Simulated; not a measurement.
# Si on W(100): change of the work function

Wanted: Δφ(θ) for Si/W(100), starting from the hollow site.

Method: plane-wave DFT, PBE, built-in PAW, in the first sound run; inputs show where later runs differ.

## 1. Starting point

The cell holds 5 atoms: 5 W. Its edges and angles: a = 3.160 Å, b = 3.160 Å, c = 24.320 Å, α = 90.0°, β = 90.0°, γ = 90.0°. Vacuum lies along c.

## 2. The clean slab

The bare slab comes first, as the zero from which every change is counted. The two lowest layers are held at bulk places and the upper ones relax. The dipole correction removes the false field that a one-sided slab makes across the periodic vacuum, so each face gets a flat vacuum level of its own.

input.yaml

```yaml
crystal:
  lattice:
    - [3.16, 0.0, 0.0]
    - [0.0, 3.16, 0.0]
    - [0.0, 0.0, 24.32]
  atoms:
    - { symbol: W, position: [0.0, 0.0, 0.3700657895] }
    - { symbol: W, position: [0.5, 0.5, 0.4350328947] }
    - { symbol: W, position: [0.0, 0.0, 0.5] }
    - { symbol: W, position: [0.5, 0.5, 0.5649671053] }
    - { symbol: W, position: [0.0, 0.0, 0.6299342105] }
kpoints:
  mp_grid: { grid: [10, 10, 1] }
hamiltonian:
  xc: pbe
scf:
  occupations: { method: fermi_dirac, width: 0.1 }
  convergence: { dr2_threshold: 1.0e-08 }
efield:
  axis: 3
  dipole_correction: true
  ramp_position: 0.97
  ramp_width: 0.06
relax:
  f_tol: 0.02
  max_steps: 60
  constraints: [{ sites: [0, 1] }]
output:
  write_potential: true
  write_density: true
  volumetric_format: npy
```

Command:

```console
$ dft run input.yaml --threads 4 --pin off --max-ram 12288MiB --backend cpu --events-out ev --progress --plain --runs-dir out
```

Numbers of over 12 decimals in the logs are rounded to 6 here.

What it wrote:

```text
Engine: dft, x86_64-unknown-linux-gnu
Pseudopotentials: kind: paw
Pseudopotential: W, paw, valence charge 14, recommended cutoff 420 eV (normal), W.paw
Functional definition: PBE
  parameter kappa = 0.804
  parameter beta = 0.066725
  exchange = pbe_x(kappa = kappa, mu = beta*pi^2/3)
  correlation = pbe_c(beta = beta)
Crystal: 5 atoms, lattice volume = 242.850 Å³
Basis set: ecut = 420 eV, 4785 PW (Γ), exchange–correlation on 48×48×360 points (8 copies of the dense FFT grid, shifted against one another)
Bands: 42, of which v1, the nominal top of the filled ones, is band 35 counted from 1 (34 counted from 0)
Symmetry: 8 space group operations
k-points: 21 of 100
Non-local potential: W, projectors of the file, l = 0: 3, l = 1: 2, l = 2: 2, l = 3: 1
PAW form: soft (Blöchl's): semilocal exchange-correlation on the pseudo side does not see the compensation charge
PAW one-centre angular grid: W, 590 points (default); XC on 64 Gauss nodes
Initial density: superposition of atomic densities (neutral atoms: chi_scale 0, normalization atom), corrected by the library's trained network
Initial wavefunctions: pseudopotential atomic-orbital guess
Functional: x = pbe(κ = 0.804, μ = 0.219515), c = pbe(β = 0.066725)
SCF iter   1: F=—  HF=-51918.943700 eV  |F-HF|=—  |Δ(HF+E_count)|=         —  Δρ=5.77e-3  dr2=2.38e-1  ethr=1.77e-3  p=0.000 e·Å  D=1.75e-13 V/Å  ΔV_dip=-0.00 eV  dr2_dipole=4.79e-8  V_vac-E_F(+/−)=4.36/4.36 eV  ⟨swp⟩=8.6  Hψ=4224  notcnv=0
efield: sawtooth ramp at fractional position 0.9700 (set: `efield.ramp_position`, or a place that a band, a saddle search or an elastic batch's reference lends), width 0.0600; the density the first Hamiltonian is built on has a dipole p = 0.000 e·Å; the dipole correction subtracts the counter field D = 1.75e-13 V/Å, which shifts the + side's vacuum level by -0.00 eV against the − side's; the planar-averaged density in the ramp window peaks in size at 1.3e-5 e/Å³
preconditioner: auto → LDOS  [metal: Δε(μ)=0.051 eV  Ē_g=4.216 eV  σ=0.100 eV  W_gap=0.13  n_scr=44 (ndim 8)  ℏωp=13.1 eV  f_vac=0.578  D(μ)=6.66/eV (n_scr^D=44)  β→1.0]
SCF iter   2: F=—  HF=-51918.927674 eV  |F-HF|=—  |Δ(HF+E_count)|=   1.60e-2  Δρ=4.23e-3  dr2=9.92e-2  ethr=3.40e-4  p=-0.000 e·Å  D=-4.49e-6 V/Å  ΔV_dip=0.00 eV  dr2_dipole=1.54e-7  V_vac-E_F(+/−)=4.27/4.27 eV  ⟨swp⟩=2.3  Hψ=1521  notcnv=0
SCF iter   3: F=—  HF=-51918.917963 eV  |F-HF|=—  |Δ(HF+E_count)|=   9.71e-3  Δρ=1.05e-3  dr2=7.66e-3  ethr=1.42e-4  p=-0.000 e·Å  D=-1.75e-6 V/Å  ΔV_dip=0.00 eV  dr2_dipole=1.28e-8  V_vac-E_F(+/−)=4.27/4.27 eV  ⟨swp⟩=2.0  Hψ=1340  notcnv=0
SCF iter   4: F=—  HF=-51918.918182 eV  |F-HF|=—  |Δ(HF+E_count)|=   2.19e-4  Δρ=3.29e-4  dr2=3.65e-4  ethr=1.09e-5  p=-0.000 e·Å  D=-2.36e-8 V/Å  ΔV_dip=0.00 eV  dr2_dipole=4.33e-10  V_vac-E_F(+/−)=4.25/4.25 eV  ⟨swp⟩=2.4  Hψ=1204  notcnv=0
SCF iter   5: F=—  HF=-51918.918259 eV  |F-HF|=—  |Δ(HF+E_count)|=   7.66e-5  Δρ=1.30e-4  dr2=2.94e-5  ethr=5.22e-7  p=-0.000 e·Å  D=-2.79e-7 V/Å  ΔV_dip=0.00 eV  dr2_dipole=3.49e-10  V_vac-E_F(+/−)=4.24/4.24 eV  ⟨swp⟩=3.0  Hψ=1372  notcnv=0
SCF iter   6: F=—  HF=-51918.918299 eV  |F-HF|=—  |Δ(HF+E_count)|=   4.06e-5  Δρ=4.90e-5  dr2=6.88e-6  ethr=4.21e-8  p=-0.000 e·Å  D=-6.25e-9 V/Å  ΔV_dip=0.00 eV  dr2_dipole=5.57e-12  V_vac-E_F(+/−)=4.24/4.24 eV  ⟨swp⟩=2.8  Hψ=1605  notcnv=0
SCF iter   7: F=—  HF=-51918.918591 eV  |F-HF|=—  |Δ(HF+E_count)|=   2.92e-4  Δρ=1.24e-5  dr2=3.01e-7  ethr=9.83e-9  p=0.000 e·Å  D=6.77e-8 V/Å  ΔV_dip=-0.00 eV  dr2_dipole=7.20e-12  V_vac-E_F(+/−)=4.24/4.24 eV  ⟨swp⟩=2.6  Hψ=1584  notcnv=0
SCF iter   8: F=—  HF=-51918.918592 eV  |F-HF|=—  |Δ(HF+E_count)|=   1.14e-6  Δρ=3.04e-6  dr2=3.21e-8  ethr=4.30e-10  p=0.000 e·Å  D=5.26e-8 V/Å  ΔV_dip=-0.00 eV  dr2_dipole=8.07e-14  V_vac-E_F(+/−)=4.24/4.24 eV  ⟨swp⟩=3.0  Hψ=1722  notcnv=0
SCF iter   9: F=-51918.918592 eV  HF=-51918.918592 eV  |F-HF|=9.33e-9  |Δ(HF+E_count)|=   8.30e-8  Δρ=9.99e-7  dr2=7.32e-9  ethr=1.43e-11  p=0.000 e·Å  D=1.30e-8 V/Å  ΔV_dip=-0.00 eV  dr2_dipole=3.34e-12  V_vac-E_F(+/−)=4.24/4.24 eV  ⟨swp⟩=11.2  Hψ=6736  notcnv=0
SCF 1 converged in 9 iterations: F = -51918.918592 eV  dr2 = 7.32e-9
  greatest PAW one-centre occupation: 1.000 electrons in one spin orbital (limit 2), on the W atom at site 4 (counted from 0), in its partial waves of l = 0
relax step   1: F+E_penalty+E_count = -51918.91859229 eV  Δ(F+E_penalty+E_count) = +0.000e0 eV  max|allowed force component| = 1.639e0 eV/Å  Δτ_max = 0.0000 Å  (9 SCF iters, accepted)
Initial density: handed on by an earlier stage of this run
Initial wavefunctions: those handed on with the density
SCF iter   1: F=—  HF=-51918.879995 eV  |F-HF|=—  |Δ(HF+E_count)|=         —  Δρ=1.51e-2  dr2=5.56e0  ethr=3.10e-3  p=-0.000 e·Å  D=-1.12e-7 V/Å  ΔV_dip=0.00 eV  dr2_dipole=1.66e0  V_vac-E_F(+/−)=4.29/4.29 eV  ⟨swp⟩=6.5  Hψ=2745  notcnv=0
efield: sawtooth ramp at fractional position 0.9700 (set: `efield.ramp_position`, or a place that a band, a saddle search or an elastic batch's reference lends), width 0.0600; the density the first Hamiltonian is built on has a dipole p = -0.000 e·Å; the dipole correction subtracts the counter field D = -1.12e-7 V/Å, which shifts the + side's vacuum level by +0.00 eV against the − side's; the planar-averaged density in the ramp window peaks in size at 1.6e-6 e/Å³
preconditioner: auto → LDOS  [metal: Δε(μ)=0.005 eV  Ē_g=4.376 eV  σ=0.100 eV  W_gap=0.01  n_scr=44 (ndim 8)  ℏωp=13.1 eV  f_vac=0.587  D(μ)=5.22/eV (n_scr^D=14)  β→1.0]
SCF iter   2: F=—  HF=-51918.741161 eV  |F-HF|=—  |Δ(HF+E_count)|=   1.39e-1  Δρ=5.15e-3  dr2=4.53e-1  ethr=3.10e-3  p=0.010 e·Å  D=7.19e-3 V/Å  ΔV_dip=-0.17 eV  dr2_dipole=4.88e-2  V_vac-E_F(+/−)=4.03/4.20 eV  ⟨swp⟩=2.5  Hψ=1370  notcnv=0
SCF iter   3: F=—  HF=-51918.718250 eV  |F-HF|=—  |Δ(HF+E_count)|=   2.29e-2  Δρ=2.20e-3  dr2=7.77e-2  ethr=6.46e-4  p=0.001 e·Å  D=8.05e-4 V/Å  ΔV_dip=-0.02 eV  dr2_dipole=3.64e-3  V_vac-E_F(+/−)=4.21/4.23 eV  ⟨swp⟩=2.6  Hψ=1355  notcnv=0
SCF iter   4: F=—  HF=-51918.711393 eV  |F-HF|=—  |Δ(HF+E_count)|=   6.86e-3  Δρ=4.65e-4  dr2=2.81e-3  ethr=1.11e-4  p=0.004 e·Å  D=2.81e-3 V/Å  ΔV_dip=-0.07 eV  dr2_dipole=7.59e-4  V_vac-E_F(+/−)=4.16/4.23 eV  ⟨swp⟩=2.4  Hψ=1325  notcnv=0
SCF iter   5: F=—  HF=-51918.711072 eV  |F-HF|=—  |Δ(HF+E_count)|=   3.21e-4  Δρ=1.40e-4  dr2=1.27e-4  ethr=4.02e-6  p=0.004 e·Å  D=2.99e-3 V/Å  ΔV_dip=-0.07 eV  dr2_dipole=1.78e-6  V_vac-E_F(+/−)=4.16/4.23 eV  ⟨swp⟩=2.5  Hψ=1445  notcnv=0
[...]
SCF iter   5: F=—  HF=-51919.038298 eV  |F-HF|=—  |Δ(HF+E_count)|=   1.15e-4  Δρ=1.03e-4  dr2=4.71e-5  ethr=3.83e-6  p=0.006 e·Å  D=4.72e-3 V/Å  ΔV_dip=-0.11 eV  dr2_dipole=1.69e-6  V_vac-E_F(+/−)=4.14/4.25 eV  ⟨swp⟩=2.1  Hψ=1332  notcnv=0
SCF iter   6: F=—  HF=-51919.038302 eV  |F-HF|=—  |Δ(HF+E_count)|=   4.62e-6  Δρ=3.72e-5  dr2=7.12e-6  ethr=6.73e-8  p=0.006 e·Å  D=4.64e-3 V/Å  ΔV_dip=-0.11 eV  dr2_dipole=2.83e-7  V_vac-E_F(+/−)=4.14/4.25 eV  ⟨swp⟩=2.9  Hψ=1694  notcnv=0
SCF iter   7: F=—  HF=-51919.038588 eV  |F-HF|=—  |Δ(HF+E_count)|=   2.86e-4  Δρ=1.66e-5  dr2=1.81e-6  ethr=1.02e-8  p=0.006 e·Å  D=4.57e-3 V/Å  ΔV_dip=-0.11 eV  dr2_dipole=1.38e-7  V_vac-E_F(+/−)=4.14/4.25 eV  ⟨swp⟩=2.2  Hψ=1214  notcnv=0
SCF iter   8: F=—  HF=-51919.038589 eV  |F-HF|=—  |Δ(HF+E_count)|=   2.16e-7  Δρ=4.09e-6  dr2=4.58e-8  ethr=2.59e-9  p=0.006 e·Å  D=4.55e-3 V/Å  ΔV_dip=-0.11 eV  dr2_dipole=3.81e-10  V_vac-E_F(+/−)=4.14/4.25 eV  ⟨swp⟩=2.0  Hψ=1163  notcnv=0
SCF iter   9: F=—  HF=-51919.038589 eV  |F-HF|=—  |Δ(HF+E_count)|=   8.71e-8  Δρ=1.79e-6  dr2=1.89e-8  ethr=1.43e-11  p=0.006 e·Å  D=4.55e-3 V/Å  ΔV_dip=-0.11 eV  dr2_dipole=9.88e-10  V_vac-E_F(+/−)=4.14/4.25 eV  ⟨swp⟩=12.2  Hψ=7263  notcnv=0
SCF iter  10: F=-51919.038589 eV  HF=-51919.038589 eV  |F-HF|=4.21e-9  |Δ(HF+E_count)|=   1.30e-8  Δρ=6.00e-7  dr2=1.70e-9  ethr=1.43e-11  p=0.006 e·Å  D=4.55e-3 V/Å  ΔV_dip=-0.11 eV  dr2_dipole=1.01e-10  V_vac-E_F(+/−)=4.14/4.25 eV  ⟨swp⟩=10.8  Hψ=6274  notcnv=0
SCF 3 converged in 10 iterations: F = -51919.038589 eV  dr2 = 1.70e-9
  greatest PAW one-centre occupation: 1.000 electrons in one spin orbital (limit 2), on the W atom at site 0 (counted from 0), in its partial waves of l = 0
relax step   3: F+E_penalty+E_count = -51919.03858875 eV  Δ(F+E_penalty+E_count) = -1.200e-1 eV  max|allowed force component| = 1.109e-1 eV/Å  Δτ_max = 0.0949 Å  (10 SCF iters, accepted)
SCF iter   1: F=—  HF=-51919.039367 eV  |F-HF|=—  |Δ(HF+E_count)|=         —  Δρ=7.19e-4  dr2=1.77e-2  ethr=2.06e-4  p=0.006 e·Å  D=4.55e-3 V/Å  ΔV_dip=-0.11 eV  dr2_dipole=6.02e-3  V_vac-E_F(+/−)=4.13/4.25 eV  ⟨swp⟩=1.9  Hψ=1348  notcnv=0
efield: sawtooth ramp at fractional position 0.9700 (set: `efield.ramp_position`, or a place that a band, a saddle search or an elastic batch's reference lends), width 0.0600; the density the first Hamiltonian is built on has a dipole p = 0.006 e·Å; the dipole correction subtracts the counter field D = 4.55e-3 V/Å, which shifts the + side's vacuum level by -0.11 eV against the − side's; the planar-averaged density in the ramp window peaks in size at 2.0e-6 e/Å³
preconditioner: auto → LDOS  [metal: Δε(μ)=0.027 eV  Ē_g=4.265 eV  σ=0.100 eV  W_gap=0.07  n_scr=44 (ndim 8)  ℏωp=13.1 eV  f_vac=0.582  D(μ)=6.19/eV (n_scr^D=44)  β→1.0]
SCF iter   2: F=—  HF=-51919.039127 eV  |F-HF|=—  |Δ(HF+E_count)|=   2.40e-4  Δρ=1.91e-4  dr2=2.85e-4  ethr=2.53e-5  p=0.006 e·Å  D=4.61e-3 V/Å  ΔV_dip=-0.11 eV  dr2_dipole=1.17e-5  V_vac-E_F(+/−)=4.14/4.25 eV  ⟨swp⟩=1.2  Hψ=1060  notcnv=0
SCF iter   3: F=—  HF=-51919.039082 eV  |F-HF|=—  |Δ(HF+E_count)|=   4.43e-5  Δρ=1.47e-4  dr2=2.39e-4  ethr=4.07e-7  p=0.006 e·Å  D=4.64e-3 V/Å  ΔV_dip=-0.11 eV  dr2_dipole=1.45e-6  V_vac-E_F(+/−)=4.14/4.25 eV  ⟨swp⟩=3.4  Hψ=1818  notcnv=0
SCF iter   4: F=—  HF=-51919.039064 eV  |F-HF|=—  |Δ(HF+E_count)|=   1.84e-5  Δρ=1.73e-5  dr2=1.82e-6  ethr=3.42e-7  p=0.006 e·Å  D=4.58e-3 V/Å  ΔV_dip=-0.11 eV  dr2_dipole=6.73e-8  V_vac-E_F(+/−)=4.14/4.25 eV  ⟨swp⟩=2.0  Hψ=1140  notcnv=0
SCF iter   5: F=—  HF=-51919.039341 eV  |F-HF|=—  |Δ(HF+E_count)|=   2.77e-4  Δρ=5.75e-6  dr2=1.23e-7  ethr=2.59e-9  p=0.006 e·Å  D=4.55e-3 V/Å  ΔV_dip=-0.11 eV  dr2_dipole=8.24e-9  V_vac-E_F(+/−)=4.14/4.25 eV  ⟨swp⟩=3.0  Hψ=1642  notcnv=0
SCF iter   6: F=—  HF=-51919.039341 eV  |F-HF|=—  |Δ(HF+E_count)|=   2.08e-7  Δρ=2.11e-6  dr2=5.19e-8  ethr=1.43e-11  p=0.006 e·Å  D=4.52e-3 V/Å  ΔV_dip=-0.11 eV  dr2_dipole=1.64e-8  V_vac-E_F(+/−)=4.14/4.25 eV  ⟨swp⟩=12.2  Hψ=7432  notcnv=0
SCF iter   7: F=-51919.039341 eV  HF=-51919.039341 eV  |F-HF|=8.97e-9  |Δ(HF+E_count)|=   6.31e-9  Δρ=8.71e-7  dr2=3.27e-9  ethr=1.43e-11  p=0.006 e·Å  D=4.51e-3 V/Å  ΔV_dip=-0.11 eV  dr2_dipole=1.75e-10  V_vac-E_F(+/−)=4.14/4.25 eV  ⟨swp⟩=9.3  Hψ=6767  notcnv=0
SCF 4 converged in 7 iterations: F = -51919.039341 eV  dr2 = 3.27e-9
relax step   4: F+E_penalty+E_count = -51919.03934085 eV  Δ(F+E_penalty+E_count) = -7.521e-4 eV  max|allowed force component| = 1.137e-2 eV/Å  Δτ_max = 0.0081 Å  (7 SCF iters, accepted)
NSCF: frozen V_eff on 21 k-points
the band table was solved once a step of the walk had ended and its energy, with any forces and stress, was formed, with the checks that follow a solve (4289 applications of the Hamiltonian). They found nothing against the state; the energy, forces and stress were not computed again (output.eigenvalues in the input reference)
WARN: The output density's exchange-correlation potential varies sharply where the density is thin. Do not read a vacuum level from v_tot or v_xc, or from such a field of the output density. On a cell that repeats whose density bears no net charge and no dipole along the vacuum's axis use v_es (v_loc + v_h of the components); under efield.dipole_correction with no amplitude use v_es + v_field, which holds any externa [...]
SCF converged after 7 iterations
Free energy (F): -51919.039341 eV
Harris-Foulkes:  -51919.039341 eV  (|F-HF|=8.97e-9)
Internal energy: -51918.842746 eV  (E = F + TS)
E sigma→0 (E₀):  -51918.941043 eV
Entropy (-TS):   -0.196595 eV (-39.319 meV/atom)
Fermi energy:    4.620243 eV
Dipole field:    D = 0.004493 V/Å  (p = 0.006030 e·Å, saw-weighted, corrected)
Work function:   Φ+ = 4.1402 eV   Φ− = 4.2494 eV
Levels:          The Fermi level and band energies are counted from a zero that moves with the ramp; work functions are not
--- Per-component energies (eV) ---
  E_band       = -1645.525444
  E_kinetic    = 2239.554233
  E_local      = -86120.570991  (includes V_loc(G=0)·N_el)
  E_nonlocal   = 8.038723
  E_hartree    = 42018.601512
  E_xc         = -1327.547464
  E_vxc        = -1184.523890  (∫ρ·V_xc dr)
  E_paw        = -42812.973405  (= ΣΔE_a)
  E_vpaw       = -625.236123  (= ΣTr[D̂ρ^β])
  E_aug_tail   = -0.000292  (compensation charges beyond the density's cutoff)
  E_efield     = 0.000014  (sawtooth field / dipole correction)
  E_vefield    = 0.002352  (∫n·V_field dr)
  E_ewald      = 34076.054925
  E_smearing   = -0.196595  (= −TS)
  E_closure    = -0.000000  (closes the sum)
  Σ components = -51919.039341   (vs F -51919.039341, Δ=0.00e0)
--- Forces (eV/Å), atoms counted from 1 ---
  atom   1  W      0.00000000    -0.00000000     1.20959444
  atom   2  W     -0.00000000    -0.00000000    -1.22296269
  atom   3  W      0.00000000     0.00000000     0.00014562
  atom   4  W      0.00000000    -0.00000000     0.01137147
  atom   5  W      0.00000000    -0.00000000     0.00182171
  max |Σ_I F_I| component: 2.95e-5 eV/Å
--- Band table (eV; the first three rows and the last of 21) ---
  k-point 0: bands = [... 31 lower, 3.9705, 3.9705, 4.2691, 4.4037, 4.5664, 4.7148, 4.7280, 4.7280, ... 3 higher]
  k-point 1: bands = [... 31 lower, 3.9594, 4.0699, 4.0781, 4.2619, 4.4865, 4.7449, 5.3699, 5.3799, ... 3 higher]
  k-point 2: bands = [... 31 lower, 3.7211, 3.7457, 3.8845, 3.9815, 5.0012, 5.2755, 5.4385, 5.6903, ... 3 higher]
  k-point 20: bands = [... 31 lower, 3.6825, 3.6825, 6.3997, 6.3997, 6.4530, 6.5928, 7.0133, 7.0133, ... 3 higher]
--- Relaxed structure (4 steps of the walk, 3 accepted, 0 SCFs on fresh bases) ---
  F+E_penalty+E_count = -51919.03934085 eV   max|allowed force component| = 1.137e-2 eV/Å
  atoms:
    - { symbol: W, position: [0.0, 0.0, 0.3700657895] }
    - { symbol: W, position: [0.500000, 0.500000, 0.435033] }
    - { symbol: W, position: [-1.88175213188497e-19, 0, 0.499874] }
    - { symbol: W, position: [0.500000, 0.500000, 0.567443] }
    - { symbol: W, position: [-5.78632875320741e-18, 0, 0.626065] }
```

Wall time 32 s (4 threads of Intel Xeon Platinum 8259CL at 2.50GHz (Skylake/Cascade Lake), shared host); peak memory 0.7 GiB.

The steps of the relaxation:

```
step  energy less that of the first step (eV)  largest force component (eV/Å)
   1                                   0.0000                          1.6387
   2                                   0.2072                          2.8808
   3                                  -0.1200                          0.1109
   4                                  -0.1207                          0.0114
```

Relaxation step 2 was tried and not accepted.

Forces are held to the 8 operations that the run works with; a distortion that breaks them can't arise in this run.

The atoms that moved most (Å):

```
atom     dx     dy      dz  length
  W5  0.000  0.000  -0.094   0.094
  W4  0.000  0.000   0.060   0.060
```

The relaxed structure:

```cif
data_structure
_symmetry_space_group_name_H-M 'P 1'
_symmetry_Int_Tables_number 1
_cell_length_a 3.1600
_cell_length_b 3.1600
_cell_length_c 24.3200
_cell_angle_alpha 90.000
_cell_angle_beta 90.000
_cell_angle_gamma 90.000
_cell_volume 242.85
loop_
_atom_site_label
_atom_site_type_symbol
_atom_site_fract_x
_atom_site_fract_y
_atom_site_fract_z
_atom_site_occupancy
W1 W 0.00000 0.00000 0.37007 1
W2 W 0.50000 0.50000 0.43503 1
W3 W 0.00000 0.00000 0.49987 1
W4 W 0.50000 0.50000 0.56744 1
W5 W 0.00000 0.00000 0.62606 1
```

Numbers from this step:

| Quantity | Value |
| --- | --- |
| energy at zero smearing | -51918.9410 eV |
| work function, upper face | 4.140 eV |
| work function, lower face | 4.249 eV |
| dipole along the normal | 0.006030 e·Å |
| step between the vacuum levels | -0.1093 eV |

Running mean over 1.58 Å of the planar mean; the ramp of the sawtooth is left out. Electron's electrostatic potential energy less the Fermi level against z:

| z (Å) | electron's electrostatic potential energy less the Fermi level (eV) |
| --- | --- |
| 3.0 | 4.25 |
| 3.5 | 4.25 |
| 4.0 | 4.25 |
| 4.5 | 4.25 |
| 5.0 | 4.24 |
| 5.5 | 4.22 |
| 6.0 | 4.16 |
| 6.5 | 3.97 |
| 7.0 | 3.41 |
| 7.5 | 1.69 |
| 8.0 | -2.57 |
| 8.5 | -7.98 |
| 9.0 | -11.3 |
| 9.5 | -12.1 |
| 10.0 | -12.3 |
| 10.5 | -12.5 |
| 11.0 | -12.7 |
| 11.5 | -12.7 |
| 12.0 | -12.6 |
| 12.5 | -12.2 |
| 13.0 | -12.0 |
| 13.5 | -12.4 |
| 14.0 | -13.4 |
| 14.5 | -13.9 |
| 15.0 | -13.0 |
| 15.5 | -10.1 |
| 16.0 | -5.09 |
| 16.5 | 0.0723 |
| 17.0 | 2.80 |
| 17.5 | 3.69 |
| 18.0 | 3.99 |
| 18.5 | 4.09 |
| 19.0 | 4.12 |
| 19.5 | 4.13 |
| 20.0 | 4.14 |
| 20.5 | 4.14 |
| 21.0 | 4.14 |

The relaxation took 4 steps and lowered the energy by 0.12 eV; the largest force on the free atoms ends at 0.011 eV/Å.

The work function of the upper face is 4.14 eV.

[end of part 1 of 5]

[Logs are printed without paths, hosts, clocks, repeated set-up lines and the standing remarks that a program may print on its own settings, such as how far it seeks lower states.]

[Hosts, paths, dates, database ids (printed as entryN), source tags and the programs' standing remarks are cut or masked in the printed files.]

[Maps of the electrostatic potential energy from the program leave out the sawtooth potential of an applied field or a dipole correction, so their vacuum need not be flat; planar profiles and work functions include it.]
